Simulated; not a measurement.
# Calculated records

```json
{"subject": "Zn2PBr, from a guessed structure to a relaxed one", "lattice_ang": [[1.884, 1.0877, 6.2724], [-1.884, 1.0877, 6.2724], [0.0, -2.1754, 6.2724]], "atoms": [["Br", 1.0, 1.0, 1.0], ["Zn", 0.7731, 0.7731, 0.7731], ["Zn", 0.2269, 0.2269, 0.2269], ["P", 0.5, 0.5, 0.5]], "method": "DFT, r2SCAN, plane-wave PAW, files of the set soft_1, scalar-relativistic, no spin, cell and ions relaxed at zero pressure; PAW set soft_1", "program": "unnamed code", "settings": "cutoff 500 eV, 8×8×8 k-mesh, Fermi-Dirac occupations, smearing width 0.05 eV, PAW set soft 1", "cost": "1 run, 16 s in all on 4 threads of Intel Xeon Platinum 8375C at 2.90GHz (Ice Lake), shared host (the runs of this entry)", "results": {"space_group_relaxed": "R-3m", "conventional_cell": "a = 3.768, b = 3.768, c = 18.817 Å; α = 90.0°, β = 90.0°, γ = 120.0°", "volume_per_atom": "19.28 Å³ (guess 19.66)"}}
```

[Logs are printed without paths, hosts, clocks, repeated set-up lines and the standing remarks that a program may print on its own settings, such as how far it seeks lower states.]

[Hosts, paths, dates, database ids (printed as entryN), source tags and the programs' standing remarks are cut or masked in the printed files.]
